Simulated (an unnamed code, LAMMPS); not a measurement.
# Zn2+ PF6- in dimethyl carbonate and dimethyl sulfoxide at 300 K (135 atoms): cost and accuracy of settings, part 2 of 3

One fixed geometry of Zn2+ PF6- in dimethyl carbonate and dimethyl sulfoxide at 300 K (135 atoms) is solved on a ladder of settings. A setting counts as converged where the r.m.s. difference of forces stays under 1 % of the r.m.s. force.

unnamed code; Kohn-Sham DFT, PBE+D3(BJ), PAW (set soft_2), plane waves.

The cell: 27 C, 21 O, 66 H, 6 S, 2 P, 12 F and 1 Zn. The network of contacts between molecules at the start is that of the classical potential that made the cell. The density was typed from a rule of thumb and may lie off the real one at this temperature. Only the Γ point is sampled in the main run, in a cell whose shortest periodic width is 12 Å.

So far. Step 4 (Cutoff 300 eV): Forces differ from the reference by 89 meV/Å r.m.s., 9.6 % of their size, far over a tolerance of 1 %; the energy by +172 meV/atom, the pressure by +0.64 GPa and the gap by +0.0051 eV. The setting is coarser than the default on purpose.

## Step 5: K-mesh 2×2×2

A denser mesh tests the sampling of the Brillouin zone.

Input file input.yaml:

```yaml
crystal:
  lattice:
    - [11.7547, 0.0, 0.0]
    - [0.0, 11.7547, 0.0]
    - [0.0, 0.0, 11.7547]
  atoms:
    [... the 135 atom lines of step 3 ...]
kpoints:
  mp_grid: { grid: [2, 2, 2] }
hamiltonian:
  xc: pbe
  dispersion: d3bj
scf:
  occupations: { method: fermi_dirac, width: 0.025 }
output:
  forces: true
  stress: true
  populations: true
  dos:
    method: { smearing: { sigma: 0.08 } }
    de: 0.1
    projected: { site_lists: { C: [C], F: [F], H: [H], O: [O], P: [P] } }
  eigenvalues: true
```

The run is started by

```bash
> dft run input.yaml --threads 8 --pin off --max-ram 15872MiB --backend cpu --events-out ev --progress --plain --runs-dir out
```

The log of the run:

```text
[...]
Crystal: 135 atoms, lattice volume = 1624.182 Å³
Basis set: ecut = 420 eV, 31559 PW (Γ), exchange–correlation on 160×160×160 points (8 copies of the dense FFT grid, shifted against one another)
Bands: 356, of which v1, the nominal top of the filled ones, is band 221 counted from 1 (220 counted from 0)
Symmetry: 1 space group operations
[...]
k-points: 8
[...]
SCF iter   1: F=—  HF=-39685.644918 eV  |F-HF|=—  |Δ(HF+E_count)|=         —  Δρ=5.73e-3  dr2=7.42e-1  ethr=1.77e-3  ⟨swp⟩=6.4  Hψ=14061  notcnv=0  defer=627
[...]
SCF iter  10: F=—  HF=-39685.456565 eV  |F-HF|=—  |Δ(HF+E_count)|=   8.39e-8  Δρ=3.28e-6  dr2=1.72e-7  ethr=1.70e-10  ⟨swp⟩=3.0  Hψ=3587  notcnv=0  defer=1037
SCF iter  11: F=-39685.456565 eV  HF=-39685.456565 eV  |F-HF|=1.97e-8  |Δ(HF+E_count)|=   1.14e-8  Δρ=1.41e-6  dr2=3.09e-8  ethr=2.26e-11  ⟨swp⟩=18.1  Hψ=21257  notcnv=0
SCF 1 converged in 11 iterations: F = -39685.456565 eV  dr2 = 3.09e-8
[...]
SCF converged after 11 iterations
Free energy (F): -39685.456565 eV
[...]
Internal energy: -39685.456565 eV  (E = F + TS)
E sigma→0 (E₀):  -39685.456565 eV
Fermi energy:    1.822404 eV
[...]
Σ components = -39685.456565   (vs F -39685.456565, Δ=0.00e0)
--- Forces (eV/Å), atoms counted from 1 ---
  atom   1  C     -0.55125667     0.53750706    -0.98792525
  atom   2  O     -0.10191800     0.76017725     0.88011922
  atom   3  C     -0.13851033    -0.96354997    -1.39935321
  atom   4  O      1.09772707    -0.17861355    -0.66308142
[...]
atom 135  Zn    -0.74447090     0.46410280    -0.43661458
  max |Σ_I F_I| component: 1.03e-4 eV/Å
--- Stress (GPa, compression-positive) ---
        2.773218      -0.146457       0.306695
       -0.146458       3.349937       0.132119
        0.306694       0.132118       3.498083
  P = ⅓ Tr σ = 3.2071 GPa (32.071 kbar)
--- Band table (eV; the first three rows and the last of 8) ---
[...]
--- Löwdin populations: 135 sites ---
  site symbol       q [e]
     0      C      4.2397
     1      O      6.2916
     2      C      3.3012
[...]
134     Zn     10.3976
  spilling = 0.014592 (of n_electrons = 442.000000)
```

Elapsed: 67 s, on 8 threads of Intel Xeon at 2.60GHz (Ice Lake), shared host; peak memory 13 GiB.

The program notes that it cut back its work space to fit the memory limit.

Forces differ from the reference by 1.5 meV/Å r.m.s., 0.16 % of their size, well within a tolerance of 1 %; the energy by -0.17 meV/atom and the gap by -0.040 eV. It took 67 s and 11 cycles; the reference's time can't be set against it, since the two runs asked for unlike analyses.

## Step 6: Functional RPBE+D3(BJ)

This functional strengthens the gradient correction of exchange, which tends to weaken binding against PBE. Besides, the parameters of the dispersion term change with the functional.

This step: Kohn-Sham DFT, RPBE+D3(BJ), PAW (set soft_2), plane waves (unnamed code).

input.yaml, the sections that differ from step 5:

```yaml
kpoints:
  mp_grid: { grid: [1, 1, 1] }
hamiltonian:
  xc: rpbe
  dispersion: d3bj
output:
  forces: true
  stress: true
  populations: intrinsic
  dos:
    method: { smearing: { sigma: 0.1 } }
    de: 0.1
    projected: { site_lists: { C: [C], F: [F], H: [H], O: [O], P: [P] } }
  eigenvalues: true
# crystal, scf: as in step 5
```

The log of the run:

```text
[...]
Crystal: 135 atoms, lattice volume = 1624.182 Å³
Basis set: ecut = 420 eV, 31559 PW (Γ), exchange–correlation on 160×160×160 points (8 copies of the dense FFT grid, shifted against one another)
Bands: 356, of which v1, the nominal top of the filled ones, is band 221 counted from 1 (220 counted from 0)
Symmetry: 1 space group operations
[...]
k-points: 1
[...]
SCF iter   1: F=—  HF=-39838.474744 eV  |F-HF|=—  |Δ(HF+E_count)|=         —  Δρ=6.84e-3  dr2=9.01e-1  ethr=1.77e-3  ⟨swp⟩=7.0  Hψ=1935  notcnv=0  defer=43
[...]
SCF iter  10: F=—  HF=-39838.253508 eV  |F-HF|=—  |Δ(HF+E_count)|=   2.66e-7  Δρ=3.38e-6  dr2=1.81e-7  ethr=1.73e-10  ⟨swp⟩=2.0  Hψ=431  notcnv=0  defer=130
SCF iter  11: F=-39838.253507 eV  HF=-39838.253507 eV  |F-HF|=3.32e-8  |Δ(HF+E_count)|=   7.81e-8  Δρ=1.31e-6  dr2=2.67e-8  ethr=2.26e-11  ⟨swp⟩=17.0  Hψ=2589  notcnv=0
SCF 1 converged in 11 iterations: F = -39838.253507 eV  dr2 = 2.67e-8
[...]
SCF converged after 11 iterations
Free energy (F): -39838.253507 eV
[...]
Internal energy: -39838.253507 eV  (E = F + TS)
E sigma→0 (E₀):  -39838.253507 eV
Fermi energy:    1.970281 eV
[...]
Σ components = -39838.253507   (vs F -39838.253507, Δ=0.00e0)
--- Forces (eV/Å), atoms counted from 1 ---
  atom   1  C     -0.44663838     0.41690885    -1.12731789
  atom   2  O     -0.34240569     0.73108027     0.94847768
  atom   3  C     -0.11914693    -0.98774022    -1.42751762
  atom   4  O      1.35618940    -0.15263760    -0.79034902
[...]
atom 135  Zn    -0.60719310     0.42454877    -0.43966426
  max |Σ_I F_I| component: 6.81e-5 eV/Å
--- Stress (GPa, compression-positive) ---
        3.254213      -0.138686       0.296130
       -0.138687       3.662221       0.160232
        0.296129       0.160230       3.978755
  P = ⅓ Tr σ = 3.6317 GPa (36.317 kbar)
--- Band table (eV) ---
[...]
--- intrinsic populations: 135 sites ---
  site symbol       q [e]
     0      C      4.3143
     1      O      6.3533
     2      C      3.3446
[...]
134     Zn     10.4117
  spilling = 0.000000 (of n_electrons = 442.000000)
```

The job ended after 9.5 s (8 threads; peak memory 2.2 GiB; 65 s of CPU time).

Forces differ from the reference by 86 meV/Å r.m.s., 9.2 % of their size; the pressure by +0.43 GPa and the gap by +0.057 eV.

## Step 7: Functional PBEsol+D3(BJ)

PBEsol restores the gradient expansion of exchange for slowly varying densities and usually gives shorter bonds in solids than PBE. Besides, the parameters of the dispersion term change with the functional.

This step: Kohn-Sham DFT, PBEsol+D3(BJ), PAW (set soft_2), plane waves (unnamed code).

Edit input.yaml of step 6 so:

```diff
@@ -10,3 +10,3 @@
 hamiltonian:
-  xc: rpbe
+  xc: pbesol
   dispersion: d3bj
@@ -17,3 +17,3 @@
   stress: true
-  populations: intrinsic
+  populations: true
   dos:
```

The log of the run:

```text
[...]
Crystal: 135 atoms, lattice volume = 1624.182 Å³
Basis set: ecut = 420 eV, 31559 PW (Γ), exchange–correlation on 160×160×160 points (8 copies of the dense FFT grid, shifted against one another)
Bands: 356, of which v1, the nominal top of the filled ones, is band 221 counted from 1 (220 counted from 0)
Symmetry: 1 space group operations
[...]
k-points: 1
[...]
SCF iter   1: F=—  HF=-39148.404467 eV  |F-HF|=—  |Δ(HF+E_count)|=         —  Δρ=7.95e-3  dr2=9.49e-1  ethr=1.77e-3  ⟨swp⟩=6.0  Hψ=1761  notcnv=0  defer=98
[...]
SCF iter  10: F=—  HF=-39148.170793 eV  |F-HF|=—  |Δ(HF+E_count)|=   6.35e-7  Δρ=3.15e-6  dr2=1.90e-7  ethr=2.63e-10  ⟨swp⟩=3.0  Hψ=448  notcnv=0  defer=130
SCF iter  11: F=-39148.170793 eV  HF=-39148.170793 eV  |F-HF|=7.00e-9  |Δ(HF+E_count)|=   1.15e-7  Δρ=1.56e-6  dr2=4.06e-8  ethr=2.26e-11  ⟨swp⟩=19.0  Hψ=2654  notcnv=0
SCF 1 converged in 11 iterations: F = -39148.170793 eV  dr2 = 4.06e-8
[...]
SCF converged after 11 iterations
Free energy (F): -39148.170793 eV
[...]
Internal energy: -39148.170793 eV  (E = F + TS)
E sigma→0 (E₀):  -39148.170793 eV
Fermi energy:    1.800962 eV
[...]
Σ components = -39148.170793   (vs F -39148.170793, Δ=0.00e0)
--- Forces (eV/Å), atoms counted from 1 ---
  atom   1  C     -0.66341692     0.82322572    -0.72362344
  atom   2  O      0.15787419     0.79244673     0.79399568
  atom   3  C     -0.20565461    -0.96641609    -1.35252815
  atom   4  O      0.85580333    -0.20593754    -0.52400107
[...]
atom 135  Zn    -0.67147878     0.42715983    -0.31203336
  max |Σ_I F_I| component: 1.49e-4 eV/Å
--- Stress (GPa, compression-positive) ---
        1.948125      -0.152644       0.361675
       -0.152644       2.586419       0.085916
        0.361675       0.085915       2.345197
  P = ⅓ Tr σ = 2.2932 GPa (22.932 kbar)
--- Band table (eV) ---
[...]
--- Löwdin populations: 135 sites ---
  site symbol       q [e]
     0      C      4.2608
     1      O      6.2857
     2      C      3.3126
[...]
134     Zn     10.4077
  spilling = 0.014320 (of n_electrons = 442.000000)
```

It took 9.4 s on 8 threads; peak memory 2.2 GiB.

Forces differ from the reference by 143 meV/Å r.m.s., 15 % of their size; the pressure by -0.91 GPa and the gap by -0.045 eV.

## Step 8: Functional LDA (no dispersion)

LDA has no gradient correction and tends to overbind. Besides, the dispersion term is dropped.

This step: Kohn-Sham DFT, LDA, PAW (set soft_2), plane waves (unnamed code).

input.yaml, the sections that differ from step 7:

```yaml
hamiltonian:
  xc: lda
output:
  forces: true
  stress: true
  populations: intrinsic
  dos:
    method: { smearing: { sigma: 0.15 } }
    de: 0.1
    projected: { site_lists: { C: [C], F: [F], H: [H], O: [O], P: [P] } }
  eigenvalues: true
# crystal, kpoints, scf: as in step 7
```

The log of the run:

```text
[...]
Crystal: 135 atoms, lattice volume = 1624.182 Å³
Basis set: ecut = 420 eV, 31559 PW (Γ)
Bands: 356, of which v1, the nominal top of the filled ones, is band 221 counted from 1 (220 counted from 0)
Symmetry: 1 space group operations
[...]
k-points: 1
[...]
SCF iter   1: F=—  HF=-38683.611526 eV  |F-HF|=—  |Δ(HF+E_count)|=         —  Δρ=1.08e-2  dr2=1.51e0  ethr=1.77e-3  ⟨swp⟩=6.0  Hψ=1674  notcnv=0  defer=97
[...]
SCF iter  10: F=—  HF=-38683.079316 eV  |F-HF|=—  |Δ(HF+E_count)|=   8.85e-7  Δρ=3.66e-6  dr2=2.92e-7  ethr=5.19e-10  ⟨swp⟩=2.0  Hψ=438  notcnv=0  defer=130
SCF iter  11: F=-38683.079316 eV  HF=-38683.079316 eV  |F-HF|=3.35e-8  |Δ(HF+E_count)|=   3.91e-7  Δρ=2.10e-6  dr2=7.95e-8  ethr=2.26e-11  ⟨swp⟩=20.0  Hψ=2874  notcnv=0
SCF 1 converged in 11 iterations: F = -38683.079316 eV  dr2 = 7.95e-8
[...]
SCF converged after 11 iterations
Free energy (F): -38683.079316 eV
[...]
Internal energy: -38683.079316 eV  (E = F + TS)
E sigma→0 (E₀):  -38683.079316 eV
Fermi energy:    1.537332 eV
[...]
Σ components = -38683.079316   (vs F -38683.079316, Δ=0.00e0)
--- Forces (eV/Å), atoms counted from 1 ---
  atom   1  C     -0.80093170     1.07131059    -0.45591284
  atom   2  O      0.59792707     0.87085063     0.66815572
  atom   3  C     -0.23167686    -0.94615995    -1.30651332
  atom   4  O      0.32481553    -0.28212119    -0.24612763
[...]
atom 135  Zn    -0.61710469     0.41379135    -0.21078944
  max |Σ_I F_I| component: 3.07e-4 eV/Å
--- Stress (GPa, compression-positive) ---
        0.405236      -0.165812       0.416536
       -0.165812       1.318120       0.034550
        0.416536       0.034550       0.651250
  P = ⅓ Tr σ = 0.7915 GPa (7.915 kbar)
--- Band table (eV) ---
[...]
--- intrinsic populations: 135 sites ---
  site symbol       q [e]
     0      C      4.3549
     1      O      6.3424
     2      C      3.3675
[...]
134     Zn     10.4425
  spilling = 0.000000 (of n_electrons = 442.000000)
```

The job ended after 8.4 s (8 threads; peak memory 2 GiB; 58 s of CPU time).

Keys that differ from the reference: hamiltonian.dispersion removed and hamiltonian.xc = "lda".

Forces differ from the reference by 293 meV/Å r.m.s., 31 % of their size; the pressure by -2.4 GPa and the gap by -0.12 eV.

## Step 9: Own harder PAW set (1050 eV)

The potentials are swapped, which tests an error that a higher cutoff doesn't remove. The valence count goes from 442 to 450 electrons, so the frozen core changes too. Besides, the cutoff goes from 420 to 1050 eV.

This step: Kohn-Sham DFT, PBE+D3(BJ), PAW (dft set), plane waves (unnamed code).

Edit input.yaml of step 8 so:

```diff
@@ -10,3 +10,5 @@
 hamiltonian:
-  xc: lda
+  xc: pbe
+  dispersion: d3bj
+  pseudopotentials: { kind: paw, source: dft }
 scf:
@@ -18,3 +20,3 @@
   dos:
-    method: { smearing: { sigma: 0.15 } }
+    method: { smearing: { sigma: 0.1 } }
     de: 0.1
```

The log of the run:

```text
[...]
Crystal: 135 atoms, lattice volume = 1624.182 Å³
Basis set: ecut = 1050 eV, 125183 PW (Γ), exchange–correlation on 288×288×288 points (8 copies of the dense FFT grid, shifted against one another)
Bands: 360, of which v1, the nominal top of the filled ones, is band 225 counted from 1 (224 counted from 0)
Symmetry: 1 space group operations
[...]
k-points: 1
[...]
SCF iter   1: F=—  HF=-44118.937750 eV  |F-HF|=—  |Δ(HF+E_count)|=         —  Δρ=2.94e-1  dr2=4.47e3  ethr=3.10e-3  ⟨swp⟩=8.0  Hψ=2097  notcnv=0  defer=62
[...]
SCF iter  18: F=—  HF=-43849.758585 eV  |F-HF|=—  |Δ(HF+E_count)|=   4.03e-7  Δρ=5.55e-6  dr2=2.77e-7  ethr=6.68e-10  ⟨swp⟩=2.0  Hψ=435  notcnv=0  defer=130
SCF iter  19: F=-43849.758585 eV  HF=-43849.758585 eV  |F-HF|=3.18e-8  |Δ(HF+E_count)|=   1.72e-8  Δρ=2.53e-6  dr2=6.94e-8  ethr=2.22e-11  ⟨swp⟩=21.0  Hψ=3825  notcnv=0
SCF 1 converged in 19 iterations: F = -43849.758585 eV  dr2 = 6.94e-8
[...]
SCF converged after 19 iterations
Free energy (F): -43849.758585 eV
[...]
Internal energy: -43849.758585 eV  (E = F + TS)
E sigma→0 (E₀):  -43849.758585 eV
Fermi energy:    1.857372 eV
[...]
Σ components = -43849.758585   (vs F -43849.758585, Δ=0.00e0)
--- Forces (eV/Å), atoms counted from 1 ---
  atom   1  C     -0.54430567     0.51645922    -1.00303629
  atom   2  O     -0.11179457     0.76660668     0.89365130
  atom   3  C     -0.10455023    -0.96049082    -1.41345226
  atom   4  O      1.07624303    -0.18251638    -0.65520980
[...]
atom 135  Zn    -0.74367645     0.45670916    -0.42157960
  max |Σ_I F_I| component: 1.51e-4 eV/Å
--- Stress (GPa, compression-positive) ---
        2.765740      -0.145171       0.303580
       -0.145171       3.349675       0.132647
        0.303580       0.132647       3.514076
  P = ⅓ Tr σ = 3.2098 GPa (32.098 kbar)
--- Band table (eV) ---
[...]
--- intrinsic populations: 135 sites ---
  site symbol       q [e]
     0      C      4.3019
     1      O      6.3631
     2      C      3.3194
[...]
134     Zn     18.4286
  spilling = 0.000000 (of n_electrons = 450.000000)
```

Run time: 56 s. Hardware: 8 threads; peak memory 8 GiB.

Keys that differ from the reference: hamiltonian.pseudopotentials.kind = "paw" and hamiltonian.pseudopotentials.source = "dft".

Forces differ from the reference by 8.7 meV/Å r.m.s., 0.93 % of their size. It took 56 s and 19 cycles; the reference's time can't be set against it, since the two runs asked for unlike analyses.

## Step 10: Other settings

LDA has no gradient correction and tends to overbind. Changed here: hamiltonian.xc = "lda", scf.initial_density.chi_scale = 0.3 and scf.occupations.method = "cold".

This step: Kohn-Sham DFT, LDA+D3(BJ), PAW (set soft_2), plane waves (unnamed code).

input.yaml, the sections that differ from step 9:

```yaml
hamiltonian:
  xc: lda
  dispersion: d3bj
scf:
  occupations: { method: cold, width: 0.025 }
  initial_density: { chi_scale: 0.3 }
output:
  forces: true
  stress: true
  populations: true
  dos:
    method: { smearing: { sigma: 0.15 } }
    de: 0.1
    projected: { site_lists: { C: [C], F: [F], H: [H], O: [O], P: [P] } }
  eigenvalues: true
# crystal, kpoints: as in step 9
```

The log of the run:

```text
Warning: the engine holds no damping parameters fitted to this dispersion correction and functional, so the run takes those fitted to pbe (hamiltonian.dispersion, under Limitations)
[...]
Crystal: 135 atoms, lattice volume = 1624.182 Å³
Basis set: ecut = 420 eV, 31559 PW (Γ)
Bands: 356, of which v1, the nominal top of the filled ones, is band 221 counted from 1 (220 counted from 0)
Symmetry: 1 space group operations
[...]
k-points: 1
[...]
SCF iter   1: F=—  HF=-40483.406257 eV  |F-HF|=—  |Δ(HF+E_count)|=         —  Δρ=4.57e-1  dr2=1.32e4  ethr=3.10e-3  ⟨swp⟩=11.0  Hψ=2523  notcnv=0  defer=71
[...]
SCF iter  19: F=—  HF=-38690.083154 eV  |F-HF|=—  |Δ(HF+E_count)|=   1.20e-6  S|Δr|=    0.00e0  Δρ=6.93e-6  dr2=4.95e-7  ethr=1.49e-9  ⟨swp⟩=4.0  Hψ=581  notcnv=0  defer=130
SCF iter  20: F=-38690.083154 eV  HF=-38690.083154 eV  |F-HF|=4.46e-8  |Δ(HF+E_count)|=   1.48e-8  S|Δr|=    0.00e0  Δρ=2.92e-6  dr2=9.98e-8  ethr=2.26e-11  ⟨swp⟩=39.0  Hψ=6190  notcnv=0
SCF 1 converged in 20 iterations: F = -38690.083154 eV  dr2 = 9.98e-8
[...]
SCF converged after 20 iterations
Stability not checked: this state was not tested for a lower state beside it, because cold or Methfessel-Paxton smearing, or corrected tetrahedra, fill the levels in a way that the test cannot read (fill_not_monotonic; see scf.lower_state_search)
Free energy (F): -38690.083154 eV
[...]
Internal energy: -38690.083154 eV  (E = F + TS)
E sigma→0 (E₀):  -38690.083154 eV
Fermi energy:    1.554839 eV
Step filling:    the computed levels leave a gap of 3.8178 eV = 152.7 smearing widths at the electron count; against every level under it full and every level over it empty, smearing changes F+E_penalty+E_count by +0.00e0 meV and its σ→0 estimate by +0.00e0 meV
[...]
Σ components = -38690.083154   (vs F -38690.083154, Δ=0.00e0)
--- Forces (eV/Å), atoms counted from 1 ---
  atom   1  C     -0.80139976     1.06483108    -0.45940062
  atom   2  O      0.58968748     0.87634993     0.67434360
  atom   3  C     -0.23684813    -0.94746754    -1.30320170
  atom   4  O      0.33064853    -0.28483837    -0.23931257
[...]
atom 135  Zn    -0.61438791     0.41342061    -0.20640003
  max |Σ_I F_I| component: 2.53e-4 eV/Å
--- Stress (GPa, compression-positive) ---
       -0.321138      -0.158001       0.407183
       -0.158001       0.601656       0.030544
        0.407183       0.030545      -0.029651
  P = ⅓ Tr σ = 0.0836 GPa (0.836 kbar)
--- Band table (eV) ---
[...]
--- Löwdin populations: 135 sites ---
  site symbol       q [e]
     0      C      4.2800
     1      O      6.2815
     2      C      3.3201
[...]
134     Zn     10.4188
  spilling = 0.013942 (of n_electrons = 442.000000)
```

Run time: 30 s. Hardware: 8 threads; peak memory 2 GiB.

Notices of the run: dispersion damping borrowed.

Forces differ from the reference by 291 meV/Å r.m.s., 31 % of their size; the pressure by -3.1 GPa and the gap by -0.12 eV. It took 30 s and 20 cycles; the reference's time can't be set against it, since the two runs asked for unlike analyses.

(Part 2 of 3 ends here.)

[Logs are printed without paths, hosts, clocks, repeated set-up lines and the standing remarks that a program may print on its own settings, such as how far it seeks lower states.]

[Hosts, paths, dates, database ids (printed as entryN), source tags and the programs' standing remarks are cut or masked in the printed files.]
